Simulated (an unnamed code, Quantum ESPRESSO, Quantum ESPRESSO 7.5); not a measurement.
**STM maps of 2H-WSeTe, 1 layer**

Aim: filled- and empty-state images of 2H-WSeTe, 1 layer in the Tersoff-Hamann picture.

Main program and level: Quantum ESPRESSO 7.5; plane-wave DFT, LDA, GBRV ultrasoft pseudopotentials (geometry and cross-check by the unnamed code with PAW datasets; geometry under PBE).

## (1) The structure

The cell holds 3 atoms: 1 Te, 1 W and 1 Se. Cell: a = 3.435 Å, b = 3.435 Å, c = 19.858 Å, α = 90.0°, β = 90.0°, γ = 120.0°. It derives from WSeTe. Vacuum lies along c.

This sheet is a model structure: its symmetry is held, and its stability is not tested here.

## (2) Geometry from the unnamed code

A relaxation in the unnamed code fixes the structure of this slab for the runs on it.

Contents of input.yaml:

```yaml
crystal:
  lattice:
    - [3.435, 0.0, 0.0]
    - [-1.7175, 2.974797262, 0.0]
    - [0.0, 0.0, 19.8575467561]
  atoms:
    - { symbol: Te, position: [0.3333333333, 0.6666666667, 0.4028695034] }
    - { symbol: W, position: [0.0, 0.0, 0.5065043185] }
    - { symbol: Se, position: [0.3333333333, 0.6666666667, 0.5971304966] }
kpoints:
  mp_grid: { grid: [12, 12, 1] }
hamiltonian:
  xc: pbe
scf:
  occupations: { method: fermi_dirac, width: 0.05 }
  convergence: { dr2_threshold: 1.0e-08 }
relax:
  f_tol: 0.02
output:
  write_potential: true
  write_density: true
  volumetric_format: npy
```

Launch:

```bash
> dft run input.yaml --threads 4 --pin off --max-ram 8192MiB --backend cpu --events-out ev --progress --plain --runs-dir out
```

Numbers of over 12 decimals in the logs are rounded to 6 here.

Log:

```text
Engine: dft, aarch64-unknown-linux-gnu
Pseudopotentials: kind: paw
Pseudopotential: Te, paw, valence charge 16, recommended cutoff 420 eV (normal), Te.paw
Pseudopotential: W, paw, valence charge 14, recommended cutoff 420 eV (normal), W.paw
Pseudopotential: Se, paw, valence charge 16, recommended cutoff 420 eV (normal), Se.paw
Functional definition: PBE
  parameter kappa = 0.804
  parameter beta = 0.066725
  exchange = pbe_x(kappa = kappa, mu = beta*pi^2/3)
  correlation = pbe_c(beta = beta)
Crystal: 3 atoms, lattice volume = 202.913 Å³
Basis set: ecut = 420 eV, 3931 PW (Γ), exchange–correlation on 48×48×270 points (8 copies of the dense FFT grid, shifted against one another)
Bands: 28, of which v1, the nominal top of the filled ones, is band 23 counted from 1 (22 counted from 0)
Symmetry: 6 space group operations
Space group: P3m1 (ITA 156), of the structure as read, at distance tolerance 5.9e-5 Å
k-points: 19 of 144 (time reversal used)
Non-local potential: Te, projectors of the file, l = 0: 2, l = 1: 2, l = 2: 2, l = 3: 2
Non-local potential: W, projectors of the file, l = 0: 3, l = 1: 2, l = 2: 2, l = 3: 1
Non-local potential: Se, projectors of the file, l = 0: 2, l = 1: 2, l = 2: 3, l = 3: 1
PAW form: soft (Blöchl's): semilocal exchange-correlation on the pseudo side does not see the compensation charge
PAW one-centre angular grid: Te, 590 points (default); XC on 64 Gauss nodes
PAW one-centre angular grid: W, 590 points (default); XC on 64 Gauss nodes
PAW one-centre angular grid: Se, 590 points (default); XC on 64 Gauss nodes
Initial density: superposition of atomic densities (neutral atoms: chi_scale 0, normalization atom), corrected by the library's trained network
Initial wavefunctions: pseudopotential atomic-orbital guess
Functional: x = pbe(κ = 0.804, μ = 0.219515), c = pbe(β = 0.066725)
SCF iter   1: F=—  HF=-22834.287244 eV  |F-HF|=—  |Δ(HF+E_count)|=         —  Δρ=3.20e-3  dr2=4.97e-2  ethr=1.77e-3  ⟨swp⟩=9.3  Hψ=2619  notcnv=0
preconditioner: auto → Resta (q_TF=auto, 2.130 Å⁻¹)  ε∞=3.2  [insulator: Δε(μ)=1.046 eV  Ē_g=7.475 eV  σ=0.050 eV  W_gap=1.00  n_scr=18 (ndim 8)  ℏωp=11.1 eV  f_vac=0.624  D(μ)=0.00/eV (n_scr^D=0)  ε∞_Penn≈3.2  vacuum switching on, ρ_ref=4.1e-3 e/Å³]
SCF iter   2: F=—  HF=-22834.288907 eV  |F-HF|=—  |Δ(HF+E_count)|=   1.66e-3  Δρ=2.04e-3  dr2=3.12e-2  ethr=1.08e-4  ⟨swp⟩=2.4  Hψ=921  notcnv=0  defer=3
SCF iter   3: F=—  HF=-22834.287052 eV  |F-HF|=—  |Δ(HF+E_count)|=   1.86e-3  Δρ=1.25e-3  dr2=4.05e-3  ethr=6.79e-5  ⟨swp⟩=2.0  Hψ=670  notcnv=0  defer=3
SCF iter   4: F=—  HF=-22834.287922 eV  |F-HF|=—  |Δ(HF+E_count)|=   8.70e-4  Δρ=3.35e-4  dr2=3.98e-4  ethr=8.81e-6  ⟨swp⟩=2.3  Hψ=704  notcnv=0  defer=3
SCF iter   5: F=—  HF=-22834.287992 eV  |F-HF|=—  |Δ(HF+E_count)|=   7.04e-5  Δρ=2.20e-4  dr2=4.51e-4  ethr=8.66e-7  ⟨swp⟩=2.0  Hψ=714  notcnv=0  defer=3
SCF iter   6: F=—  HF=-22834.287957 eV  |F-HF|=—  |Δ(HF+E_count)|=   3.54e-5  Δρ=4.44e-5  dr2=8.67e-6  ethr=8.66e-7  ⟨swp⟩=2.0  Hψ=573  notcnv=0  defer=3
SCF iter   7: F=—  HF=-22834.287950 eV  |F-HF|=—  |Δ(HF+E_count)|=   6.70e-6  Δρ=2.06e-5  dr2=1.42e-6  ethr=1.88e-8  ⟨swp⟩=2.2  Hψ=785  notcnv=0  defer=3
SCF iter   8: F=—  HF=-22834.287950 eV  |F-HF|=—  |Δ(HF+E_count)|=   4.68e-7  Δρ=4.42e-6  dr2=5.51e-8  ethr=3.10e-9  ⟨swp⟩=2.4  Hψ=880  notcnv=0  defer=3
SCF iter   9: F=-22834.287950 eV  HF=-22834.287950 eV  |F-HF|=1.44e-8  |Δ(HF+E_count)|=   5.67e-8  Δρ=1.45e-6  dr2=3.98e-9  ethr=2.17e-11  ⟨swp⟩=10.1  Hψ=3484  notcnv=0
SCF 1 converged in 9 iterations: F = -22834.287950 eV  dr2 = 3.98e-9
  greatest PAW one-centre occupation: 1.000 electrons in one spin orbital (limit 2), on the Se atom at site 2 (counted from 0), in its partial waves of l = 2
relax step   1: F+E_penalty+E_count = -22834.28795046 eV  Δ(F+E_penalty+E_count) = +0.000e0 eV  max|allowed force component| = 2.240e0 eV/Å  Δτ_max = 0.0000 Å  (9 SCF iters, accepted)
Initial density: handed on by an earlier stage of this run
Initial wavefunctions: those handed on with the density
iter 1 solved again at ethr=6.08e-4 eV; its pass at ethr=3.10e-3 eV (dr2=2.80e-1 eV) is discarded
SCF iter   1: F=—  HF=-22834.747465 eV  |F-HF|=—  |Δ(HF+E_count)|=         —  Δρ=8.70e-3  dr2=2.82e-1  ethr=6.08e-4  ⟨swp⟩=1.3  Hψ=2509  notcnv=0  defer=2
preconditioner: auto → Resta (q_TF=auto, 2.130 Å⁻¹)  ε∞=2.9  [insulator: Δε(μ)=1.235 eV  Ē_g=8.033 eV  σ=0.050 eV  W_gap=1.00  n_scr=18 (ndim 8)  ℏωp=11.1 eV  f_vac=0.647  D(μ)=0.00/eV (n_scr^D=0)  ε∞_Penn≈2.9  vacuum switching on, ρ_ref=4.7e-3 e/Å³]
SCF iter   2: F=—  HF=-22834.725439 eV  |F-HF|=—  |Δ(HF+E_count)|=   2.20e-2  Δρ=5.17e-3  dr2=1.75e-1  ethr=6.08e-4  ⟨swp⟩=3.2  Hψ=836  notcnv=0  defer=2
SCF iter   3: F=—  HF=-22834.704152 eV  |F-HF|=—  |Δ(HF+E_count)|=   2.13e-2  Δρ=2.69e-3  dr2=1.44e-2  ethr=3.81e-4  ⟨swp⟩=2.8  Hψ=777  notcnv=0  defer=4
SCF iter   4: F=—  HF=-22834.703253 eV  |F-HF|=—  |Δ(HF+E_count)|=   8.99e-4  Δρ=9.50e-4  dr2=1.11e-2  ethr=3.13e-5  ⟨swp⟩=2.0  Hψ=791  notcnv=0  defer=4
SCF iter   5: F=—  HF=-22834.702088 eV  |F-HF|=—  |Δ(HF+E_count)|=   1.17e-3  Δρ=3.06e-4  dr2=2.22e-4  ethr=2.41e-5  ⟨swp⟩=1.9  Hψ=645  notcnv=0  defer=5
SCF iter   6: F=—  HF=-22834.702085 eV  |F-HF|=—  |Δ(HF+E_count)|=   2.75e-6  Δρ=1.07e-4  dr2=3.12e-5  ethr=4.82e-7  ⟨swp⟩=2.1  Hψ=698  notcnv=0  defer=5
SCF iter   7: F=—  HF=-22834.702098 eV  |F-HF|=—  |Δ(HF+E_count)|=   1.30e-5  Δρ=2.29e-5  dr2=2.57e-6  ethr=6.78e-8  ⟨swp⟩=2.0  Hψ=688  notcnv=0  defer=5
SCF iter   8: F=—  HF=-22834.702059 eV  |F-HF|=—  |Δ(HF+E_count)|=   3.87e-5  Δρ=7.56e-6  dr2=1.17e-7  ethr=5.60e-9  ⟨swp⟩=2.0  Hψ=861  notcnv=0  defer=5
SCF iter   9: F=-22834.702059 eV  HF=-22834.702059 eV  |F-HF|=1.10e-8  |Δ(HF+E_count)|=   5.07e-8  Δρ=1.72e-6  dr2=9.12e-9  ethr=2.17e-11  ⟨swp⟩=9.1  Hψ=3931  notcnv=0
SCF 2 converged in 9 iterations: F = -22834.702059 eV  dr2 = 9.12e-9
relax step   2: F+E_penalty+E_count = -22834.70205925 eV  Δ(F+E_penalty+E_count) = -4.141e-1 eV  max|allowed force component| = 3.845e-1 eV/Å  Δτ_max = 0.1976 Å  (9 SCF iters, accepted)
SCF iter   1: F=—  HF=-22834.707671 eV  |F-HF|=—  |Δ(HF+E_count)|=         —  Δρ=8.05e-4  dr2=2.32e-3  ethr=4.98e-5  ⟨swp⟩=2.9  Hψ=1138  notcnv=0  defer=4
preconditioner: auto → Resta (q_TF=auto, 2.130 Å⁻¹)  ε∞=2.9  [insulator: Δε(μ)=1.369 eV  Ē_g=8.052 eV  σ=0.050 eV  W_gap=1.00  n_scr=18 (ndim 8)  ℏωp=11.1 eV  f_vac=0.642  D(μ)=0.00/eV (n_scr^D=0)  ε∞_Penn≈2.9  vacuum switching on, ρ_ref=4.7e-3 e/Å³]
SCF iter   2: F=—  HF=-22834.707491 eV  |F-HF|=—  |Δ(HF+E_count)|=   1.80e-4  Δρ=4.71e-4  dr2=1.69e-3  ethr=5.04e-6  ⟨swp⟩=2.1  Hψ=813  notcnv=0  defer=3
SCF iter   3: F=—  HF=-22834.707300 eV  |F-HF|=—  |Δ(HF+E_count)|=   1.90e-4  Δρ=2.56e-4  dr2=1.34e-4  ethr=3.66e-6  ⟨swp⟩=2.0  Hψ=591  notcnv=0  defer=3
SCF iter   4: F=—  HF=-22834.707287 eV  |F-HF|=—  |Δ(HF+E_count)|=   1.27e-5  Δρ=8.09e-5  dr2=5.39e-5  ethr=2.92e-7  ⟨swp⟩=2.0  Hψ=680  notcnv=0  defer=3
SCF iter   5: F=—  HF=-22834.707311 eV  |F-HF|=—  |Δ(HF+E_count)|=   2.33e-5  Δρ=3.12e-5  dr2=3.81e-6  ethr=1.17e-7  ⟨swp⟩=2.0  Hψ=598  notcnv=0  defer=3
SCF iter   6: F=—  HF=-22834.707274 eV  |F-HF|=—  |Δ(HF+E_count)|=   3.63e-5  Δρ=1.07e-5  dr2=3.07e-7  ethr=8.28e-9  ⟨swp⟩=2.0  Hψ=697  notcnv=0  defer=3
SCF iter   7: F=—  HF=-22834.707275 eV  |F-HF|=—  |Δ(HF+E_count)|=   6.93e-8  Δρ=3.36e-6  dr2=5.30e-8  ethr=6.67e-10  ⟨swp⟩=2.0  Hψ=698  notcnv=0  defer=3
SCF iter   8: F=-22834.707275 eV  HF=-22834.707275 eV  |F-HF|=6.05e-9  |Δ(HF+E_count)|=   2.51e-8  Δρ=8.78e-7  dr2=2.10e-9  ethr=2.17e-11  ⟨swp⟩=10.1  Hψ=3563  notcnv=0
SCF 3 converged in 8 iterations: F = -22834.707275 eV  dr2 = 2.10e-9
relax step   3: F+E_penalty+E_count = -22834.70727453 eV  Δ(F+E_penalty+E_count) = -5.215e-3 eV  max|allowed force component| = 6.447e-2 eV/Å  Δτ_max = 0.0194 Å  (8 SCF iters, accepted)
SCF iter   1: F=—  HF=-22834.707384 eV  |F-HF|=—  |Δ(HF+E_count)|=         —  Δρ=9.52e-5  dr2=4.05e-5  ethr=8.90e-7  ⟨swp⟩=2.1  Hψ=1088  notcnv=0  defer=3
preconditioner: auto → Resta (q_TF=auto, 2.130 Å⁻¹)  ε∞=2.9  [insulator: Δε(μ)=1.356 eV  Ē_g=8.048 eV  σ=0.050 eV  W_gap=1.00  n_scr=18 (ndim 8)  ℏωp=11.1 eV  f_vac=0.643  D(μ)=0.00/eV (n_scr^D=0)  ε∞_Penn≈2.9  vacuum switching on, ρ_ref=4.7e-3 e/Å³]
SCF iter   2: F=—  HF=-22834.707402 eV  |F-HF|=—  |Δ(HF+E_count)|=   1.79e-5  Δρ=5.64e-5  dr2=1.83e-5  ethr=8.80e-8  ⟨swp⟩=2.0  Hψ=794  notcnv=0  defer=3
SCF iter   3: F=—  HF=-22834.707400 eV  |F-HF|=—  |Δ(HF+E_count)|=   2.09e-6  Δρ=3.21e-5  dr2=2.03e-6  ethr=3.98e-8  ⟨swp⟩=2.0  Hψ=634  notcnv=0  defer=3
SCF iter   4: F=—  HF=-22834.707367 eV  |F-HF|=—  |Δ(HF+E_count)|=   3.22e-5  Δρ=7.71e-6  dr2=2.14e-7  ethr=4.42e-9  ⟨swp⟩=2.0  Hψ=677  notcnv=0  defer=3
SCF iter   5: F=—  HF=-22834.707367 eV  |F-HF|=—  |Δ(HF+E_count)|=   3.63e-9  Δρ=3.68e-6  dr2=1.21e-7  ethr=4.65e-10  ⟨swp⟩=2.1  Hψ=670  notcnv=0  defer=3
SCF iter   6: F=-22834.707367 eV  HF=-22834.707367 eV  |F-HF|=9.28e-10  |Δ(HF+E_count)|=   1.08e-8  Δρ=1.16e-6  dr2=7.30e-9  ethr=2.17e-11  ⟨swp⟩=9.1  Hψ=3679  notcnv=0
SCF 4 converged in 6 iterations: F = -22834.707367 eV  dr2 = 7.30e-9
relax step   4: F+E_penalty+E_count = -22834.70736745 eV  Δ(F+E_penalty+E_count) = -9.292e-5 eV  max|allowed force component| = 1.849e-2 eV/Å  Δτ_max = 0.0024 Å  (6 SCF iters, accepted)
NSCF: frozen V_eff on 19 k-points
the band table was solved once a step of the walk had ended and its energy, with any forces and stress, was formed, with the checks that follow a solve (2813 applications of the Hamiltonian). They found nothing against the state; the energy, forces and stress were not computed again (output.eigenvalues in the input reference)
WARN: The input density's exchange-correlation potential varies sharply where the density is thin. Do not read a vacuum level from v_tot or v_xc, or from such a field of the output density. On a cell that repeats whose density bears no net charge and no dipole along the vacuum's axis use v_es (v_loc + v_h of the components); under efield.dipole_correction with no amplitude use v_es + v_field, which holds any external [...]
SCF converged after 6 iterations
Free energy (F): -22834.707367 eV
Harris-Foulkes:  -22834.707367 eV  (|F-HF|=9.28e-10)
Internal energy: -22834.707367 eV  (E = F + TS)
E sigma→0 (E₀):  -22834.707367 eV
Entropy (-TS):   -0.000000 eV (-0.000 meV/atom)
Fermi energy:    1.656750 eV
--- Per-component energies (eV) ---
  E_band       = -1259.216683
  E_kinetic    = 749.656811
  E_local      = -37249.148110  (includes V_loc(G=0)·N_el)
  E_nonlocal   = -903.956029
  E_hartree    = 18436.490726
  E_xc         = -495.361838
  E_vxc        = -441.078547  (∫ρ·V_xc dr)
  E_paw        = -15137.138175  (= ΣΔE_a)
  E_vpaw       = -287.680353  (= ΣTr[D̂ρ^β])
  E_aug_tail   = -0.000831  (compensation charges beyond the density's cutoff)
  E_ewald      = 11764.750078
  E_smearing   = -0.000000  (= −TS)
  E_closure    = -0.000000  (closes the sum)
  Σ components = -22834.707367   (vs F -22834.707367, Δ=0.00e0)
--- Forces (eV/Å), atoms counted from 1 ---
  atom   1  Te     0.00000000    -0.00000000    -0.01237194
  atom   2  W     -0.00000000     0.00000000     0.01848730
  atom   3  Se     0.00000000    -0.00000000    -0.00611739
  max |Σ_I F_I| component: 2.03e-6 eV/Å
--- Band table (eV; the first three rows and the last of 19) ---
  k-point 0: bands = [... 19 lower, -1.2115, 0.1289, 0.1289, 0.7785, 3.8025, 3.8025, 4.5658, 4.5658, ... 1 higher]
  k-point 1: bands = [... 19 lower, -1.1555, 0.0074, 0.0084, 0.7680, 3.5383, 3.8472, 4.0021, 4.4855, ... 1 higher]
  k-point 2: bands = [... 19 lower, -1.0725, -0.2799, -0.1943, 0.5996, 3.0740, 3.4626, 3.6799, 4.5680, ... 1 higher]
  k-point 18: bands = [... 19 lower, -2.4261, -2.2248, -1.0484, 0.9798, 2.3369, 3.3995, 4.1682, 5.6299, ... 1 higher]
--- Relaxed structure (4 steps of the walk, 4 accepted, 0 SCFs on fresh bases) ---
  F+E_penalty+E_count = -22834.70736745 eV   max|allowed force component| = 1.849e-2 eV/Å
  atoms:
    - { symbol: Te, position: [0.333333, 0.666667, 0.412018] }
    - { symbol: W, position: [0, -3.7007434155248937e-17, 0.506331] }
    - { symbol: Se, position: [0.333333, 0.666667, 0.588156] }
```

It took 8.1 s on 4 threads of Arm Neoverse V2, shared host; peak memory 0.53 GiB; 31 s of CPU time.

The steps of the relaxation:

```csv
step,energy less that of the first step (eV),largest force component (eV/Å)
1,0.0000,2.2404
2,-0.4141,0.3845
3,-0.4193,0.0645
4,-0.4194,0.0185
```

The atoms that moved most (Å):

```
atom     dx     dy      dz  length
 Te1  0.000  0.000   0.182   0.182
 Se3  0.000  0.000  -0.178   0.178
```

Final coordinates:

```cif
data_structure
_symmetry_space_group_name_H-M 'P 1'
_symmetry_Int_Tables_number 1
_cell_length_a 3.4350
_cell_length_b 3.4350
_cell_length_c 19.8575
_cell_angle_alpha 90.000
_cell_angle_beta 90.000
_cell_angle_gamma 120.000
_cell_volume 202.91
loop_
_atom_site_label
_atom_site_type_symbol
_atom_site_fract_x
_atom_site_fract_y
_atom_site_fract_z
_atom_site_occupancy
Te1 Te 0.33333 0.66667 0.41202 1
W2 W 0.00000 0.00000 0.50633 1
Se3 Se 0.33333 0.66667 0.58816 1
```

The relaxation lowers the energy by 140 meV an atom.

Numbers from this step:

```
free energy         : -22834.7074 eV
Fermi energy        : 1.657 eV
gap by band count   : 1.357 eV
symmetry operations : 6
```

(Continued in part 2 of 4.)

[Logs are printed without paths, hosts, clocks, repeated set-up lines and the standing remarks that a program may print on its own settings, such as how far it seeks lower states.]

[Hosts, paths, dates, database ids (printed as entryN), source tags and the programs' standing remarks are cut or masked in the printed files.]

[Maps of the electrostatic potential energy from the unnamed code leave out the sawtooth potential of an applied field or a dipole correction, so their vacuum need not be flat; planar profiles and work functions include it.]
